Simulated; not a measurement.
Computed results, one entry a study.

```xyz
8
Lattice="2.867 2.867 0.000 -2.857 2.857 0.000 0.000 0.000 11.457" Properties=species:S:1:pos:R:3 pbc="T T T" subject="(ZnSe)3(MgS)1 [001] superlattice, started as zinc blende: phonons and vibrational spectra" method="DFT PBE, scalar-relativistic, plane waves, PAW" program="unnamed code" settings_of_one_run="cutoff 420 eV, 8×8×2 k-mesh, fixed occupations" cost="4 runs, 29 min in all on 8 threads of Arm Neoverse V2, shared host (the runs of this entry)" notes="The structure was built from a prototype and need not be the compound’s stable phase. The program’s warnings: field response mesh resolution. With the field response the log warns that the k mesh is coarse for the force constants too, so the frequencies may not be converged. In this run the field response is not settled by the k meshes in reach, so its dielectric tensor, Born charges and longitudinal modes are rough. The program warns that the Raman tensors are not converged in the k mesh, so the intensities are rough. The starting cell was built on a prototype and not taken from a measurement, so the phase need not exist. With the macroscopic field of the longitudinal modes the top of the zone-centre spectrum lies at 366 cm⁻¹, against 340 cm⁻¹ without it. Averaged over orientations, the strongest Raman line at 532 nm and 300 K is at 252 cm⁻¹, among the modes without the field; their longitudinal partners can be Raman active too. The tensors are the static, non-resonant ones, while 532 nm light (2.33 eV) lies above the computed gap. These are harmonic frequencies at zero temperature: anharmonic shifts, linewidths and thermal expansion are left out." space_group_after_relaxation_within_0p01_a="Pmm2" volume_per_atom="23.5 Å³" gap_on_the_k_mesh="1.51 eV" highest_optical_mode_at_the_zone_centre_no_lo_to_term="340 cm⁻¹" top_of_the_zone_centre_spectrum_with_the_field="366 cm⁻¹" lowest_optical_zone_centre_mode="55.5 cm⁻¹" mean_high_frequency_dielectric_constant="6.28" mean_static_dielectric_constant="9.61" largest_born_charge_third_of_the_trace="-2.24 e" imaginary_modes_at_gamma_the_only_wavevector_solved="none"
Mg    0.005    2.862    8.713
S    -1.428    1.428   10.123
Se   -1.423    4.290    1.389
Se   -1.428    1.428    4.257
Se   -1.423    4.290    7.127
Zn    0.000    0.000   -0.039
Zn    0.005    2.862    2.828
Zn    0.000    0.000    5.700
```

[Logs are printed without paths, hosts, clocks, repeated set-up lines and the standing remarks that a program may print on its own settings, such as how far it seeks lower states.]

[Hosts, paths, dates, database ids (printed as entryN), source tags and the programs' standing remarks are cut or masked in the printed files.]
